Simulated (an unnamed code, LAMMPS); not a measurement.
# Molecular dynamics of liquid mixture of sulfolane and H2O at 340 K (192 atoms), part 2 of 3

Wanted: a short trajectory of liquid mixture of sulfolane and H2O at 340 K (192 atoms) with its pair distributions.

unnamed code; Kohn-Sham DFT, PBE+D4, PAW (set soft_2), plane waves.

The cell: 28 O, 12 S, 48 C and 104 H. The network of contacts between molecules at the start is that of the classical potential that made the cell. The density was typed from a rule of thumb and may lie off the real one at this temperature. The Brillouin zone is sampled at Γ only, in a cell whose shortest periodic width is 13 Å.

So far. Step 3 (Single point at the start): Neighbours are counted within 1.34 Å (H-C), 1.21 Å (H-O), 1.85 Å (C-C), 2.21 Å (C-S), 1.88 Å (O-S).

### 4. Dynamics at 340 K

A Nosé–Hoover thermostat steers the temperature while disturbing the dynamics little. The time step is 0.5 fs, short enough for the stretching of bonds to hydrogen.

input.yaml reads:

```yaml
crystal:
  lattice:
    - [12.77814, 0.0, 0.0]
    - [0.0, 12.77814, 0.0]
    - [0.0, 0.0, 12.77814]
  atoms:
    [... the 192 atom lines of step 3 ...]
kpoints:
  mp_grid: { grid: [1, 1, 1] }
hamiltonian:
  xc: pbe
  dispersion: d4
scf:
  occupations: { method: fixed }
output:
  forces: true
md:
  timestep: 0.5
  n_steps: 180
  ensemble: nvt_nose_hoover
  temperature: 340
  initial_velocities: maxwell_boltzmann
  seed: 8058
```

On the command line:

```sh
dft run input.yaml --threads 4 --pin off --max-ram 8192MiB --backend cpu --events-out ev --progress --plain --runs-dir out
```

Numbers of over 12 decimals in the logs are rounded to 6 here.

The program printed:

```text
Warning: md: disabling space-group detection — thermal motion breaks the input geometry's symmetry, so no spatial operation reduces the k-mesh or symmetrises the density; time reversal is kept, so that k and −k are solved as one point where they differ and the mesh holds both, and exact exchange and, on two spinor components, a DFT+U term hold to it where the run has them: [...]
[...]
Crystal: 192 atoms, lattice volume = 2086.426 Å³
Basis set: ecut = 420 eV, 40651 PW (Γ), exchange–correlation on 180×180×180 points (8 copies of the dense FFT grid, shifted against one another)
Bands: 460, of which v1, the nominal top of the filled ones, is band 268 counted from 1 (267 counted from 0)
Symmetry: 1 space group operations
k-points: 1
[...]
SCF iter   1: F=—  HF=-40411.382234 eV  |F-HF|=—  |Δ(HF+E_count)|=         —  Δρ=6.71e-3  dr2=1.17e0  ethr=1.77e-3  ⟨swp⟩=5.0  Hψ=1608  notcnv=0  defer=189
[...]
SCF iter  11: F=-40411.040187 eV  HF=-40411.040187 eV  |F-HF|=1.27e-8  |Δ(HF+E_count)|=   6.58e-9  Δρ=1.16e-6  dr2=2.70e-8  ethr=1.87e-11  ⟨swp⟩=4.0  Hψ=1060  notcnv=0
SCF 1 converged in 11 iterations: F = -40411.040187 eV  dr2 = 2.70e-8
[...]
md step     0: t =     0.00 fs  T =   340.0 K  F+E_penalty+E_count = -40411.04018709 eV  E_kin = 8.394144 eV  conserved = -40402.64604276 eV  (11 SCF iters)
[... from here on, the SCF cycles and remarks between the steps are left out ...]
md step     1: t =     0.50 fs  T =   335.1 K  F+E_penalty+E_count = -40410.91714894 eV  E_kin = 8.273570 eV  conserved = -40402.64358017 eV  (9 SCF iters, 3 dispersion substeps)
md step     2: t =     1.00 fs  T =   337.6 K  F+E_penalty+E_count = -40410.98175879 eV  E_kin = 8.334835 eV  conserved = -40402.64693025 eV  (9 SCF iters, 3 dispersion substeps)
md step     3: t =     1.50 fs  T =   345.5 K  F+E_penalty+E_count = -40411.18280184 eV  E_kin = 8.529791 eV  conserved = -40402.65302471 eV  (9 SCF iters, 3 dispersion substeps)
md step     4: t =     2.00 fs  T =   355.1 K  F+E_penalty+E_count = -40411.42548132 eV  E_kin = 8.767735 eV  conserved = -40402.65776148 eV  (9 SCF iters, 3 dispersion substeps)
md step     5: t =     2.50 fs  T =   363.4 K  F+E_penalty+E_count = -40411.63208517 eV  E_kin = 8.972994 eV  conserved = -40402.65908728 eV  (5 SCF iters, 3 dispersion substeps)
md step     6: t =     3.00 fs  T =   369.3 K  F+E_penalty+E_count = -40411.77442092 eV  E_kin = 9.116666 eV  conserved = -40402.65770065 eV  (4 SCF iters, 3 dispersion substeps)
md step     7: t =     3.50 fs  T =   373.0 K  F+E_penalty+E_count = -40411.86595976 eV  E_kin = 9.210080 eV  conserved = -40402.65573563 eV  (4 SCF iters, 3 dispersion substeps)
md step     8: t =     4.00 fs  T =   375.7 K  F+E_penalty+E_count = -40411.93166451 eV  E_kin = 9.276441 eV  conserved = -40402.65494439 eV  (4 SCF iters, 3 dispersion substeps)
md step     9: t =     4.50 fs  T =   377.8 K  F+E_penalty+E_count = -40411.98224544 eV  E_kin = 9.326228 eV  conserved = -40402.65555363 eV  (5 SCF iters, 3 dispersion substeps)
md step    10: t =     5.00 fs  T =   378.8 K  F+E_penalty+E_count = -40412.01026698 eV  E_kin = 9.353233 eV  conserved = -40402.65633249 eV  (9 SCF iters, 3 dispersion substeps)
md step    11: t =     5.50 fs  T =   378.7 K  F+E_penalty+E_count = -40412.00735709 eV  E_kin = 9.350614 eV  conserved = -40402.65575092 eV  (5 SCF iters, 3 dispersion substeps)
md step    12: t =     6.00 fs  T =   377.9 K  F+E_penalty+E_count = -40411.98564250 eV  E_kin = 9.330918 eV  conserved = -40402.65338824 eV  (4 SCF iters, 3 dispersion substeps)
md step    13: t =     6.50 fs  T =   377.9 K  F+E_penalty+E_count = -40411.98300314 eV  E_kin = 9.330806 eV  conserved = -40402.65046546 eV  (4 SCF iters, 3 dispersion substeps)
md step    14: t =     7.00 fs  T =   380.5 K  F+E_penalty+E_count = -40412.04460544 eV  E_kin = 9.393408 eV  conserved = -40402.64901553 eV  (5 SCF iters, 3 dispersion substeps)
md step    15: t =     7.50 fs  T =   386.4 K  F+E_penalty+E_count = -40412.19272546 eV  E_kin = 9.539592 eV  conserved = -40402.65044025 eV  (5 SCF iters, 3 dispersion substeps)
md step    16: t =     8.00 fs  T =   394.8 K  F+E_penalty+E_count = -40412.40597851 eV  E_kin = 9.748066 eV  conserved = -40402.65463034 eV  (5 SCF iters, 3 dispersion substeps)
md step    17: t =     8.50 fs  T =   403.3 K  F+E_penalty+E_count = -40412.62125090 eV  E_kin = 9.957232 eV  conserved = -40402.66005676 eV  (4 SCF iters, 3 dispersion substeps)
md step    18: t =     9.00 fs  T =   408.6 K  F+E_penalty+E_count = -40412.75728448 eV  E_kin = 10.088099 eV  conserved = -40402.66443720 eV  (4 SCF iters, 3 dispersion substeps)
md step    19: t =     9.50 fs  T =   408.2 K  F+E_penalty+E_count = -40412.74997390 eV  E_kin = 10.078811 eV  conserved = -40402.66552337 eV  (4 SCF iters, 3 dispersion substeps)
md step    20: t =    10.00 fs  T =   401.7 K  F+E_penalty+E_count = -40412.58648920 eV  E_kin = 9.917786 eV  conserved = -40402.66208058 eV  (9 SCF iters, 3 dispersion substeps)
md step    21: t =    10.50 fs  T =   391.3 K  F+E_penalty+E_count = -40412.32241225 eV  E_kin = 9.659671 eV  conserved = -40402.65506854 eV  (5 SCF iters, 3 dispersion substeps)
md step    22: t =    11.00 fs  T =   381.1 K  F+E_penalty+E_count = -40412.06525260 eV  E_kin = 9.408544 eV  conserved = -40402.64793879 eV  (4 SCF iters, 3 dispersion substeps)
md step    23: t =    11.50 fs  T =   375.4 K  F+E_penalty+E_count = -40411.92225179 eV  E_kin = 9.267663 eV  conserved = -40402.64468755 eV  (5 SCF iters, 3 dispersion substeps)
md step    24: t =    12.00 fs  T =   376.0 K  F+E_penalty+E_count = -40411.94173611 eV  E_kin = 9.283950 eV  conserved = -40402.64671106 eV  (5 SCF iters, 3 dispersion substeps)
[...]
md step   173: t =    86.50 fs  T =   367.7 K  F+E_penalty+E_count = -40412.49054048 eV  E_kin = 9.079024 eV  conserved = -40402.66106122 eV  (4 SCF iters, 3 dispersion substeps)
md step   174: t =    87.00 fs  T =   373.0 K  F+E_penalty+E_count = -40412.62907680 eV  E_kin = 9.207866 eV  conserved = -40402.66287521 eV  (4 SCF iters, 3 dispersion substeps)
md step   175: t =    87.50 fs  T =   374.5 K  F+E_penalty+E_count = -40412.67494059 eV  E_kin = 9.246513 eV  conserved = -40402.66211882 eV  (4 SCF iters, 3 dispersion substeps)
md step   176: t =    88.00 fs  T =   373.0 K  F+E_penalty+E_count = -40412.64255958 eV  E_kin = 9.209124 eV  conserved = -40402.65913109 eV  (5 SCF iters, 3 dispersion substeps)
md step   177: t =    88.50 fs  T =   370.3 K  F+E_penalty+E_count = -40412.57955814 eV  E_kin = 9.141768 eV  conserved = -40402.65551671 eV  (5 SCF iters, 3 dispersion substeps)
md step   178: t =    89.00 fs  T =   368.5 K  F+E_penalty+E_count = -40412.54205730 eV  E_kin = 9.098537 eV  conserved = -40402.65330999 eV  (4 SCF iters, 3 dispersion substeps)
md step   179: t =    89.50 fs  T =   369.1 K  F+E_penalty+E_count = -40412.56428689 eV  E_kin = 9.112554 eV  conserved = -40402.65358753 eV  (5 SCF iters, 3 dispersion substeps)
md step   180: t =    90.00 fs  T =   371.9 K  F+E_penalty+E_count = -40412.64256174 eV  E_kin = 9.180718 eV  conserved = -40402.65571601 eV  (9 SCF iters, 3 dispersion substeps)
SCF converged after 9 iterations
Free energy (F): -40412.642562 eV
[...]
Internal energy: -40412.642562 eV  (E = F + TS)
E sigma→0 (E₀):  -40412.642562 eV
Fermi energy:    -0.743254 eV
[...]
--- Forces (eV/Å), atoms counted from 1 ---
  atom   1  O     -1.50702598     0.55458425    -0.97383725
  atom   2  S      1.29425824    -0.48567048    -0.09196596
  atom   3  O     -0.95546523    -0.07442368    -0.11450756
  atom   4  C     -0.12913946     0.29003057    -0.90108347
  atom   5  C      3.77089811     2.20719061     0.69767261
  atom   6  C     -1.04157221    -0.32985783     0.73833805
  atom   7  C      1.65001318     0.19575621     0.92173934
  atom   8  H     -0.43347574    -0.61478524    -0.33303448
  atom   9  H      0.32498779    -1.10279988    -0.22516638
  atom  10  H     -1.07062066     0.00530965     0.17457551
  atom  11  H     -1.10707116    -1.06032527     0.82210104
  atom  12  H     -0.17244428     0.73199533     0.23728599
  atom  13  H     -0.20878876    -0.47541850    -0.70679764
  atom  14  H     -0.85389789     0.41089842    -0.29541253
[...]
atom 191  H      0.02671905     0.27172585    -0.64752114
  atom 192  H     -0.50596006     0.88286827     0.99597196
  max |Σ_I F_I| component: 3.34e-5 eV/Å
--- MD trajectory: 180 steps, t = 0.0 → 90.0 fs ---
  final state: T = 371.9 K   F+E_penalty+E_count = -40412.64256174 eV   E_kin = 9.180718 eV
  conserved energy: peak-to-peak 2.361e-2 eV (1.230e-4 eV/atom) over 90.0 fs
```

Run time: 41 min. Hardware: 4 threads of Arm Neoverse V2, shared host; peak memory 2.6 GiB.

The program notes that it switched symmetry off.

The trajectory, sampled:

```tsv
time (fs)	T (K)	potential (meV/atom)	conserved (meV/atom)
0.0	340	0.0	0.00
6.0	378	-4.9	-0.04
12.0	376	-4.7	0.00
18.0	392	-6.9	-0.02
24.0	367	-3.9	-0.06
30.0	377	-5.3	-0.04
36.0	370	-4.7	-0.08
42.0	377	-5.8	-0.09
48.0	361	-4.0	-0.05
54.0	404	-9.9	-0.10
60.0	376	-6.6	-0.05
66.0	388	-8.6	-0.06
72.0	371	-6.8	-0.04
78.0	379	-8.3	-0.04
84.0	339	-3.6	-0.03
90.0	372	-8.3	-0.05
```

Mean square displacement from the first frame to the last: O 0.12 Å², S 0.067 Å², C 0.10 Å², H 0.23 Å².

The mean square displacement by time lag:

```tsv
time lag (fs)	C (Å²)	H (Å²)	O (Å²)	S (Å²)
0.5	2.0e-5	2.3e-4	1.6e-5	7.1e-6
2.0	3.2e-4	0.00354	2.5e-4	1.1e-4
4.0	0.00122	0.0125	9.9e-4	4.4e-4
6.0	0.00260	0.0237	0.00219	9.6e-4
7.5	0.00387	0.0321	0.00335	0.00145
9.5	0.00581	0.0431	0.00522	0.00223
11.5	0.00794	0.0543	0.00741	0.00311
13.0	0.00959	0.0625	0.00923	0.00381
15.0	0.0118	0.0716	0.0118	0.00478
17.0	0.0138	0.0767	0.0147	0.00575
19.0	0.0158	0.0778	0.0176	0.00671
20.5	0.0171	0.0773	0.0200	0.00741
22.5	0.0189	0.0773	0.0232	0.00834
24.5	0.0207	0.0794	0.0266	0.00925
26.0	0.0221	0.0819	0.0292	0.00994
28.0	0.0239	0.0855	0.0328	0.0109
30.0	0.0257	0.0889	0.0364	0.0118
32.0	0.0276	0.0930	0.0400	0.0128
33.5	0.0292	0.0975	0.0427	0.0136
35.5	0.0313	0.105	0.0461	0.0146
37.5	0.0334	0.113	0.0493	0.0157
39.0	0.0349	0.117	0.0516	0.0165
41.0	0.0370	0.121	0.0544	0.0175
43.0	0.0390	0.123	0.0569	0.0186
45.0	0.0411	0.125	0.0593	0.0197
```

The drift taken off is the plain mean over atoms, not the centre of mass, so with hydrogen in the cell the heavy atoms' values at short lags are too large.

Over the second half of 90 fs the temperature averages 372 K with swings of 16 K r.m.s. The conserved energy stays within 0.12 meV/atom, peak to peak. From first frame to last H has the largest mean square displacement, 0.23 Å² at the end; the farthest move is 0.92 Å. The run spans 0.09 ps, too short for its means to be equilibrium values.

### 5. Distances and neighbours late in the run

The g(r) is a mean over the second half; what follows it is taken at the last frame.

Bonds before and after, by the cutoffs listed below:

```tsv
pair	bonds before	bonds after	mean before (Å)	mean after (Å)	spread before (Å)	spread after (Å)
H-C	96	96	1.095	1.098	0.034	0.033
H-O	8	8	1.000	0.969	0.000	0.017
C-C	36	36	1.519	1.540	0.039	0.035
C-S	24	24	1.762	1.819	0.040	0.044
O-S	24	24	1.453	1.451	0.013	0.017
```

Density 1.21 g/cm³, 10.87 Å³ an atom.

Mean of 14 frames. Pair distribution functions g(r), in bins of 0.2 Å:

```tsv
r (Å)	total	H-H	H-C	H-O	H-S	C-C	C-O
0.90	0.31	0.00	0.00	1.94	0.00	0.00	0.00
1.10	3.63	0.00	13.15	0.45	0.00	0.00	0.00
1.30	0.02	0.02	0.06	0.00	0.00	0.00	0.00
1.50	1.23	0.21	0.00	0.00	0.00	10.60	0.00
1.70	0.59	1.53	0.00	0.07	0.00	0.41	0.00
1.90	0.52	0.90	0.02	0.21	0.00	0.00	0.00
2.10	0.93	0.30	2.85	0.41	0.03	0.00	0.00
2.30	1.16	0.91	2.10	0.52	3.15	0.35	0.00
2.50	1.19	1.73	0.10	1.29	2.42	2.53	0.44
2.70	1.31	1.39	0.44	1.94	0.30	1.03	3.37
2.90	0.83	1.02	0.67	1.37	0.83	0.10	0.63
3.10	0.89	1.15	0.64	1.12	1.24	0.01	1.25
3.30	0.85	0.61	0.94	1.61	0.94	0.06	1.15
3.50	0.98	0.60	1.33	1.31	1.32	0.04	1.50
3.70	0.89	0.90	0.87	0.77	1.44	0.19	1.71
3.90	0.88	1.07	0.77	0.67	0.92	0.40	1.67
4.10	0.85	1.04	0.76	0.89	0.75	0.60	0.91
4.30	0.95	1.04	0.86	1.22	0.80	0.70	0.74
4.50	1.00	0.99	0.93	1.20	0.97	1.07	0.89
4.70	0.97	0.93	0.92	1.12	1.08	1.19	0.82
4.90	0.99	0.96	0.99	1.04	1.00	0.94	0.94
5.10	0.98	1.02	0.98	0.93	0.88	0.83	1.04
5.30	1.01	1.02	1.05	0.90	0.91	1.03	1.10
5.50	1.06	1.04	1.08	0.94	0.98	1.15	1.12
5.70	1.06	0.97	1.13	1.05	1.00	1.56	0.91
5.90	0.99	0.88	1.02	0.96	1.16	1.38	0.90
6.10	1.02	1.01	1.04	0.91	0.95	1.35	1.03
6.30	1.02	1.04	0.97	0.96	0.97	1.04	1.09
```

Bonds by pair of elements; cutoffs follow the first minimum of g(r), held within bounds set by covalent radii, and pairs that aren't listed don't count as bonded:

```tsv
pair A-B	cutoff (Å)	bonds	mean length (Å)	spread (Å)	shortest (Å)	B about A	A about B
H-C	1.34	96	1.10	0.033	1.00	0.923	2
H-O	1.21	8	0.969	0.017	0.939	0.077	0.286
C-C	1.85	36	1.54	0.035	1.48	1.5	1.5
C-S	2.21	24	1.82	0.044	1.73	0.5	2
O-S	1.93	24	1.45	0.017	1.42	0.857	2
```

How many atoms have how many bonded neighbours:

```tsv
element	mean	1	2	4
C	4	0	0	48
H	1	104	0	0
O	1.14	24	4	0
S	4	0	0	12
```

Bond angles, per cent of each kind in bins of 5°:

```tsv
angle (°)	C-C-H	H-C-H	H-C-S	C-S-O	C-C-C
95–100	0.7	4.2	10.4	2.1	0.0
100–105	10.4	10.4	31.2	16.7	12.5
105–110	29.2	50.0	33.3	47.9	66.7
110–115	33.3	25.0	14.6	31.2	20.8
115–120	20.8	10.4	10.4	2.1	0.0
120–125	4.9	0.0	0.0	0.0	0.0
125–130	0.7	0.0	0.0	0.0	0.0
```

Bond angles (no mean is given where the spread exceeds 20°):

```tsv
angle	count	mean (°)	spread (°)
C-C-H	144	112	5.2
H-C-H	48	109	4.2
H-C-S	48	107	5.5
C-S-O	48	108	3.4
C-C-C	24	108	2.4
```

Bond length by coordination (bonds to H left out):

```tsv
element	coordination	atoms	mean bond length (Å)
O	1	24	1.45
```

Rings of the network by King's shortest-path rule, up to 12 atoms, one path for each pair of neighbours; H, halogens, alkali and alkaline-earth atoms are left out, and the last column divides by all other atoms, bonded or not:

```tsv
ring size (atoms)	rings	per network atom
5	12	0.136
```

With the cutoffs above, all C atoms have 4, all H atoms have 1, 86 % of O atoms have 1 and all S atoms have 4 bonded neighbours. The C-C-H angle averages 112° with a spread of 5°. All rings counted have 5 atoms.

(Part 2 of 3 ends here.)

[Logs are printed without paths, hosts, clocks, repeated set-up lines and the standing remarks that a program may print on its own settings, such as how far it seeks lower states.]

[Hosts, paths, dates, database ids (printed as entryN), source tags and the programs' standing remarks are cut or masked in the printed files.]
